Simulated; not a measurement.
# Gap series from Al(110) / 3.5 Å vacuum / Al(110), part 2 of 2

The current across several gaps between the same faces, first Al(110) / 3.5 Å vacuum / Al(110).

unnamed code; plane-wave DFT, PBEsol, PAW files; density and current solved under bias between two reservoirs (Landauer), atoms on ideal sites.

So far, voltage drop at 0.25 V (V): step 2 (gap of 3.5 Å) 0.173.

## (3) The sweep at 4.5 Å, gap 4.5 A, plane to plane

The electrodes are moved to 4.5 Å; the physical settings stay.

The cell differs from the one that the last finished run ended in (c 63.298 → 64.298 Å).

input.yaml

```yaml
crystal:
  lattice:
    - [2.862347037, 0.0, 0.0]
    - [0.0, 4.04797, 0.0]
    - [0.0, 0.0, 64.2975525926]
  atoms:
    - { symbol: Al, position: [0.0, 0.0, 0.1088688405] }
    - { symbol: Al, position: [0.5, 0.5, 0.1311274408] }
    - { symbol: Al, position: [0.0, 0.0, 0.153386041] }
    - { symbol: Al, position: [0.5, 0.5, 0.1756446412] }
    - { symbol: Al, position: [0.0, 0.0, 0.1979032414] }
    - { symbol: Al, position: [0.5, 0.5, 0.2201618417] }
    - { symbol: Al, position: [0.0, 0.0, 0.2424204419] }
    - { symbol: Al, position: [0.5, 0.5, 0.2646790421] }
    - { symbol: Al, position: [0.0, 0.0, 0.2869376423] }
    - { symbol: Al, position: [0.5, 0.5, 0.3091962425] }
    - { symbol: Al, position: [0.0, 0.0, 0.3314548428] }
    - { symbol: Al, position: [0.5, 0.5, 0.353713443] }
    - { symbol: Al, position: [0.0, 0.0, 0.3759720432] }
    - { symbol: Al, position: [0.5, 0.5, 0.3982306434] }
    - { symbol: Al, position: [0.0, 0.0, 0.4204892437] }
    - { symbol: Al, position: [0.5, 0.5, 0.4427478439] }
    - { symbol: Al, position: [0.0, 0.0, 0.4650064441] }
    - { symbol: Al, position: [0.0, 0.0, 0.5349935559] }
    - { symbol: Al, position: [0.5, 0.5, 0.5572521561] }
    - { symbol: Al, position: [0.0, 0.0, 0.5795107563] }
    - { symbol: Al, position: [0.5, 0.5, 0.6017693566] }
    - { symbol: Al, position: [0.0, 0.0, 0.6240279568] }
    - { symbol: Al, position: [0.5, 0.5, 0.646286557] }
    - { symbol: Al, position: [0.0, 0.0, 0.6685451572] }
    - { symbol: Al, position: [0.5, 0.5, 0.6908037575] }
    - { symbol: Al, position: [0.0, 0.0, 0.7130623577] }
    - { symbol: Al, position: [0.5, 0.5, 0.7353209579] }
    - { symbol: Al, position: [0.0, 0.0, 0.7575795581] }
    - { symbol: Al, position: [0.5, 0.5, 0.7798381583] }
    - { symbol: Al, position: [0.0, 0.0, 0.8020967586] }
    - { symbol: Al, position: [0.5, 0.5, 0.8243553588] }
    - { symbol: Al, position: [0.0, 0.0, 0.846613959] }
    - { symbol: Al, position: [0.5, 0.5, 0.8688725592] }
    - { symbol: Al, position: [0.0, 0.0, 0.8911311595] }
kpoints:
  mp_grid: { grid: [7, 5, 1] }
hamiltonian:
  xc: pbesol
scf:
  occupations: { method: fermi_dirac, width: 0.1 }
  max_iter: 80
output:
  current_voltage:
    leads: [[7, 9], [24, 26]]
    bias: [0.25, 0.5, 1.0]
    kmesh: [14, 10]
    de: 0.036
    electrode_ends: [16, 17]
  write_potential: true
  write_density: true
  volumetric_format: npy
```

Launch:

```
dft run input.yaml --threads 8 --pin off --max-ram 14336MiB --backend cpu --events-out ev --progress --plain --runs-dir out
```

Numbers of over 12 decimals in the logs are rounded to 6 here.

The log of the run:

```text
[...]
Crystal: 34 atoms, lattice volume = 744.996 Å³
Basis set: ecut = 420 eV, 14619 PW (Γ)
Bands: 85, of which v1, the nominal top of the filled ones, is band 51 counted from 1 (50 counted from 0)
Symmetry: 8 space group operations
[...]
k-points: 12 of 35
[...]
k-point 2: bands = [... 47 lower, 4.3914, 4.6204, 4.7487, 5.4447, 5.6296, 5.8061, 5.9755, 6.6257, ... 30 higher]
  k-point 11: bands = [... 47 lower, 3.0763, 3.2534, 3.2546, 3.5837, 3.6045, 3.6296, 3.6387, 3.6689, ... 30 higher]
--- Current–voltage curve ---
[...]
electrodes : end at 29.90 and 34.40 Å
  density    : 152 bands, filled at a thermal energy of 1.000e-1 eV; current at 300 K
[...]
At 0 V the conductance is 2.3027e-5 S, 1.9874e14 S/m².
[key lines of the parts left out:]
SCF converged after 7 iterations
Free energy (F): -17831.767343 eV
Fermi energy:    4.971556 eV
```

Wall time 8.3 min (8 threads of Arm Neoverse V1, shared host); peak memory 5.6 GiB; 55 min of CPU time.

Numbers from this step:

```
free energy                               : -17831.7673 eV
energy at zero smearing                   : -17831.5510 eV
Fermi energy                              : 4.972 eV
conductance at 0 V                        : 1.99e14 S/m²
conductance at 0 V per cell               : 0.2972 G₀
current at 0.25 V                         : 4.87e-6 A
voltage drop at 0.25 V                    : 0.2211 V
current at 0.5 V                          : 8.49e-6 A
voltage drop at 0.5 V                     : 0.4544 V
current at 1 V                            : 1.59e-5 A
voltage drop at 1 V                       : 0.9238 V
I/V at the lowest positive bias, per cell : 0.2513 G₀
```

Cell area 11.587 Å². Current through one cell, I against bias:

| bias (V) | current through one cell, I (μA) |
| --- | --- |
| 0.000 | 0 |
| 0.250 | 4.87 |
| 0.500 | 8.49 |
| 1.000 | 15.9 |

I/V at 0.25 V is 0.2513 G0 per cell, against 0.7075 at 3.5 Å.

## (4) Gap of 5.5 Å, plane to plane

The gap changes to 5.5 Å.

The cell differs from the one that the last finished run ended in (c 64.298 → 65.298 Å).

input.yaml

```yaml
crystal:
  lattice:
    - [2.862347037, 0.0, 0.0]
    - [0.0, 4.04797, 0.0]
    - [0.0, 0.0, 65.2975525926]
  atoms:
    - { symbol: Al, position: [0.0, 0.0, 0.1072015676] }
    - { symbol: Al, position: [0.5, 0.5, 0.1291192883] }
    - { symbol: Al, position: [0.0, 0.0, 0.151037009] }
    - { symbol: Al, position: [0.5, 0.5, 0.1729547297] }
    - { symbol: Al, position: [0.0, 0.0, 0.1948724503] }
    - { symbol: Al, position: [0.5, 0.5, 0.216790171] }
    - { symbol: Al, position: [0.0, 0.0, 0.2387078917] }
    - { symbol: Al, position: [0.5, 0.5, 0.2606256124] }
    - { symbol: Al, position: [0.0, 0.0, 0.282543333] }
    - { symbol: Al, position: [0.5, 0.5, 0.3044610537] }
    - { symbol: Al, position: [0.0, 0.0, 0.3263787744] }
    - { symbol: Al, position: [0.5, 0.5, 0.3482964951] }
    - { symbol: Al, position: [0.0, 0.0, 0.3702142157] }
    - { symbol: Al, position: [0.5, 0.5, 0.3921319364] }
    - { symbol: Al, position: [0.0, 0.0, 0.4140496571] }
    - { symbol: Al, position: [0.5, 0.5, 0.4359673778] }
    - { symbol: Al, position: [0.0, 0.0, 0.4578850984] }
    - { symbol: Al, position: [0.0, 0.0, 0.5421149016] }
    - { symbol: Al, position: [0.5, 0.5, 0.5640326222] }
    - { symbol: Al, position: [0.0, 0.0, 0.5859503429] }
    - { symbol: Al, position: [0.5, 0.5, 0.6078680636] }
    - { symbol: Al, position: [0.0, 0.0, 0.6297857843] }
    - { symbol: Al, position: [0.5, 0.5, 0.6517035049] }
    - { symbol: Al, position: [0.0, 0.0, 0.6736212256] }
    - { symbol: Al, position: [0.5, 0.5, 0.6955389463] }
    - { symbol: Al, position: [0.0, 0.0, 0.717456667] }
    - { symbol: Al, position: [0.5, 0.5, 0.7393743876] }
    - { symbol: Al, position: [0.0, 0.0, 0.7612921083] }
    - { symbol: Al, position: [0.5, 0.5, 0.783209829] }
    - { symbol: Al, position: [0.0, 0.0, 0.8051275497] }
    - { symbol: Al, position: [0.5, 0.5, 0.8270452703] }
    - { symbol: Al, position: [0.0, 0.0, 0.848962991] }
    - { symbol: Al, position: [0.5, 0.5, 0.8708807117] }
    - { symbol: Al, position: [0.0, 0.0, 0.8927984324] }
kpoints:
  mp_grid: { grid: [7, 5, 1] }
hamiltonian:
  xc: pbesol
scf:
  occupations: { method: fermi_dirac, width: 0.1 }
  max_iter: 80
output:
  current_voltage:
    leads: [[7, 9], [24, 26]]
    bias: [0.25, 0.5, 1.0]
    kmesh: [14, 10]
    de: 0.036
    electrode_ends: [16, 17]
  write_potential: true
  write_density: true
  volumetric_format: npy
```

The log of the run:

```text
[...]
Crystal: 34 atoms, lattice volume = 756.583 Å³
Basis set: ecut = 420 eV, 14823 PW (Γ)
Bands: 85, of which v1, the nominal top of the filled ones, is band 51 counted from 1 (50 counted from 0)
Symmetry: 8 space group operations
[...]
k-points: 12 of 35
[...]
k-point 2: bands = [... 47 lower, 4.2228, 4.5273, 4.5703, 5.3653, 5.4442, 5.7203, 5.7839, 6.5475, ... 30 higher]
  k-point 11: bands = [... 47 lower, 2.9419, 3.1214, 3.1216, 3.4598, 3.4646, 3.5000, 3.5019, 3.5400, ... 30 higher]
--- Current–voltage curve ---
[...]
electrodes : end at 29.90 and 35.40 Å
  density    : 148 bands, filled at a thermal energy of 1.000e-1 eV; current at 300 K
[...]
At 0 V the conductance is 5.1822e-6 S, 4.4725e13 S/m².
[key lines of the parts left out:]
SCF converged after 7 iterations
Free energy (F): -17831.686053 eV
Fermi energy:    4.840779 eV
```

It took 8.8 min on 8 threads; peak memory 5.6 GiB.

This step gave:

```yaml
free_energy: -17831.6861 eV
energy_at_zero_smearing: -17831.4702 eV
fermi_energy: 4.841 eV
conductance_at_0_v: 4.47e13 S/m²
conductance_at_0_v_per_cell: 0.06688 G₀
current_at_0p25_v: 8.86e-7 A
voltage_drop_at_0p25_v: 0.2439 V
current_at_0p5_v: 1.53e-6 A
voltage_drop_at_0p5_v: 0.4904 V
current_at_1_v: 2.98e-6 A
voltage_drop_at_1_v: 0.9836 V
i_v_at_the_lowest_positive_bias_per_cell: 0.04572 G₀
```

Cell area 11.587 Å². The current through one cell, I by bias:

| bias (V) | current through one cell, I (μA) |
| --- | --- |
| 0.000 | 0 |
| 0.250 | 0.886 |
| 0.500 | 1.53 |
| 1.000 | 2.98 |

I/V at 0.25 V is 0.04572 G0 per cell, against 0.2513 at 4.5 Å. The conductance at 0 V is 1.5 times that: the 0 V transmission averaged over ±0.125 eV is 0.058; the step from there to 0.046 is the change of the transmission under bias.

## (5) Gap of 6.5 Å, plane to plane

The gap changes to 6.5 Å.

The cell differs from the one that the last finished run ended in (c 65.298 → 66.298 Å).

input.yaml

```yaml
crystal:
  lattice:
    - [2.862347037, 0.0, 0.0]
    - [0.0, 4.04797, 0.0]
    - [0.0, 0.0, 66.2975525926]
  atoms:
    - { symbol: Al, position: [0.0, 0.0, 0.1055845914] }
    - { symbol: Al, position: [0.5, 0.5, 0.1271717158] }
    - { symbol: Al, position: [0.0, 0.0, 0.1487588403] }
    - { symbol: Al, position: [0.5, 0.5, 0.1703459647] }
    - { symbol: Al, position: [0.0, 0.0, 0.1919330892] }
    - { symbol: Al, position: [0.5, 0.5, 0.2135202136] }
    - { symbol: Al, position: [0.0, 0.0, 0.2351073381] }
    - { symbol: Al, position: [0.5, 0.5, 0.2566944625] }
    - { symbol: Al, position: [0.0, 0.0, 0.278281587] }
    - { symbol: Al, position: [0.5, 0.5, 0.2998687114] }
    - { symbol: Al, position: [0.0, 0.0, 0.3214558359] }
    - { symbol: Al, position: [0.5, 0.5, 0.3430429603] }
    - { symbol: Al, position: [0.0, 0.0, 0.3646300848] }
    - { symbol: Al, position: [0.5, 0.5, 0.3862172092] }
    - { symbol: Al, position: [0.0, 0.0, 0.4078043337] }
    - { symbol: Al, position: [0.5, 0.5, 0.4293914581] }
    - { symbol: Al, position: [0.0, 0.0, 0.4509785826] }
    - { symbol: Al, position: [0.0, 0.0, 0.5490214174] }
    - { symbol: Al, position: [0.5, 0.5, 0.5706085419] }
    - { symbol: Al, position: [0.0, 0.0, 0.5921956663] }
    - { symbol: Al, position: [0.5, 0.5, 0.6137827908] }
    - { symbol: Al, position: [0.0, 0.0, 0.6353699152] }
    - { symbol: Al, position: [0.5, 0.5, 0.6569570397] }
    - { symbol: Al, position: [0.0, 0.0, 0.6785441641] }
    - { symbol: Al, position: [0.5, 0.5, 0.7001312886] }
    - { symbol: Al, position: [0.0, 0.0, 0.721718413] }
    - { symbol: Al, position: [0.5, 0.5, 0.7433055375] }
    - { symbol: Al, position: [0.0, 0.0, 0.7648926619] }
    - { symbol: Al, position: [0.5, 0.5, 0.7864797864] }
    - { symbol: Al, position: [0.0, 0.0, 0.8080669108] }
    - { symbol: Al, position: [0.5, 0.5, 0.8296540353] }
    - { symbol: Al, position: [0.0, 0.0, 0.8512411597] }
    - { symbol: Al, position: [0.5, 0.5, 0.8728282842] }
    - { symbol: Al, position: [0.0, 0.0, 0.8944154086] }
kpoints:
  mp_grid: { grid: [7, 5, 1] }
hamiltonian:
  xc: pbesol
scf:
  occupations: { method: fermi_dirac, width: 0.1 }
  max_iter: 80
output:
  current_voltage:
    leads: [[7, 9], [24, 26]]
    bias: [0.25, 0.5, 1.0]
    kmesh: [14, 10]
    de: 0.036
    electrode_ends: [16, 17]
  write_potential: true
  write_density: true
  volumetric_format: npy
```

The log of the run:

```text
[...]
Crystal: 34 atoms, lattice volume = 768.170 Å³
Basis set: ecut = 420 eV, 15069 PW (Γ)
Bands: 85, of which v1, the nominal top of the filled ones, is band 51 counted from 1 (50 counted from 0)
Symmetry: 8 space group operations
[...]
k-points: 12 of 35
[...]
k-point 2: bands = [... 47 lower, 4.0769, 4.4101, 4.4231, 5.2595, 5.2889, 5.6090, 5.6305, 6.4541, ... 30 higher]
  k-point 11: bands = [... 47 lower, 2.8097, 2.9898, 2.9898, 3.3296, 3.3306, 3.3689, 3.3693, 3.4091, ... 30 higher]
--- Current–voltage curve ---
[...]
electrodes : end at 29.90 and 36.40 Å
  density    : 153 bands, filled at a thermal energy of 1.000e-1 eV; current at 300 K
[...]
At 0 V the conductance is 1.3567e-6 S, 1.1709e13 S/m².
[key lines of the parts left out:]
SCF converged after 6 iterations
Free energy (F): -17831.673048 eV
Fermi energy:    4.709295 eV
```

The job ended after 8.6 min (8 threads; peak memory 5.7 GiB).

This step gave:

| Property | Result |
| --- | --- |
| free energy | -17831.6730 eV |
| energy at zero smearing | -17831.4574 eV |
| Fermi energy | 4.709 eV |
| conductance at 0 V | 1.17e13 S/m² |
| conductance at 0 V per cell | 0.01751 G₀ |
| current at 0.25 V | 1.21e-7 A |
| voltage drop at 0.25 V | 0.2481 V |
| current at 0.5 V | 2.14e-7 A |
| voltage drop at 0.5 V | 0.4967 V |
| current at 1 V | 4.31e-7 A |
| voltage drop at 1 V | 0.9940 V |
| I/V at the lowest positive bias, per cell | 0.006233 G₀ |

Cell area 11.587 Å². Current through one cell, I against bias:

| bias (V) | current through one cell, I (nA) |
| --- | --- |
| 0.000 | 0 |
| 0.250 | 121 |
| 0.500 | 214 |
| 1.000 | 431 |

I/V at 0.25 V is 0.006233 G0 per cell, against 0.04572 at 5.5 Å. The conductance at 0 V is 2.8 times that: the program adds narrow levels between its energy steps, which lift the value at 0 V over the thermal mean of the listed points, 0.013, and weigh less under bias.

By hand for the two widest gaps: β = ln(0.0457/0.00623) / (6.5 − 5.5) Å = 1.99 Å⁻¹, and ħ²β²/8m = 0.9525 eV Å² × β² = 3.78 eV.

## (6) The ladder

Times are for 8 threads of Arm Neoverse V1, shared host. The runs compared:

| no. | gap (A, plane to plane) | I/V at the lowest positive bias, per cell (G₀) | current at 0.25 V (A) | current at 0.5 V (A) | time | memory (GiB) |
| --- | --- | --- | --- | --- | --- | --- |
| 1 | 3.5 | 0.7075 | 1.37e-5 | 2.59e-5 | 7.5 min | 5.7 |
| 2 | 4.5 | 0.2513 | 4.87e-6 | 8.49e-6 | 8.3 min | 5.6 |
| 3 | 5.5 | 0.04572 | 8.86e-7 | 1.53e-6 | 8.8 min | 5.6 |
| 4 | 6.5 | 0.006233 | 1.21e-7 | 2.14e-7 | 8.6 min | 5.7 |

The runs together. Transmission per spin at 0 V, zone mean against energy, zero at the Fermi level:

| energy (eV) | 3.5 | 4.5 | 5.5 | 6.5 |
| --- | --- | --- | --- | --- |
| -0.288 | 0.707 | 0.209 | 0.0327 | 0.00407 |
| -0.252 | 0.707 | 0.213 | 0.0339 | 0.00425 |
| -0.216 | 0.707 | 0.225 | 0.0354 | 0.00449 |
| -0.180 | 0.702 | 0.244 | 0.0379 | 0.00478 |
| -0.144 | 0.700 | 0.248 | 0.0466 | 0.00552 |
| -0.108 | 0.708 | 0.259 | 0.0722 | 0.0101 |
| -0.072 | 0.723 | 0.266 | 0.0519 | 0.00641 |
| -0.036 | 0.759 | 0.292 | 0.0572 | 0.0237 |
| 0.000 | 0.757 | 0.303 | 0.0721 | 0.0146 |
| 0.036 | 0.730 | 0.302 | 0.0519 | 0.00672 |
| 0.072 | 0.771 | 0.317 | 0.0515 | 0.00689 |
| 0.108 | 0.799 | 0.312 | 0.0520 | 0.00741 |
| 0.144 | 0.830 | 0.302 | 0.0516 | 0.00702 |
| 0.180 | 0.837 | 0.281 | 0.0693 | 0.00847 |
| 0.216 | 0.808 | 0.294 | 0.0868 | 0.0152 |
| 0.252 | 0.782 | 0.270 | 0.0746 | 0.0184 |
| 0.288 | 0.764 | 0.264 | 0.0525 | 0.00670 |

## (7) What came out

```
I/V at 0.25 V, gap 3.5 Å                      : 0.7075 G0 per cell
I/V at 0.25 V, gap 4.5 Å                      : 0.2513 G0 per cell
I/V at 0.25 V, gap 5.5 Å                      : 0.04572 G0 per cell
I/V at 0.25 V, gap 6.5 Å                      : 0.006233 G0 per cell
decay constant β over all gaps                : 1.59 Å⁻¹
decay constant β between the two widest gaps  : 1.99 Å⁻¹
apparent barrier ħ²β²/8m from the widest gaps : 3.78 eV
```

What this shows: Between the two widest gaps the current (at 0.25 V) falls by a factor of 7.3 per ångström (β = 2.0 Å⁻¹), an apparent barrier of 3.8 eV. The gaps are counted from plane to plane of nuclei. Over all gaps β is 1.6 Å⁻¹, lower, since the current saturates towards contact (0.71 G0 per cell at 3.5 Å). An apparent barrier under the work function is expected while the two surface potentials overlap. The conductance at 0 V is 1.5 times I/V at 5.5 Å and 2.8 times I/V at 6.5 Å. At 6.5 Å the program adds narrow levels between its energy steps, which lift the value at 0 V over the thermal mean of the listed points, 0.013, and weigh less under bias. The decay is taken from the current. At 1 V the share of the bias that falls between the cuts in the two leads rises from 74 % at 3.5 Å to 99.4 % at 6.5 Å. On every other k-point the current at 6.5 Å differs by up to 16 % (at 0.25 V), so the mesh isn't converged.

[Logs are printed without paths, hosts, clocks, repeated set-up lines and the standing remarks that a program may print on its own settings, such as how far it seeks lower states.]

[Hosts, paths, dates, database ids (printed as entryN), source tags and the programs' standing remarks are cut or masked in the printed files.]
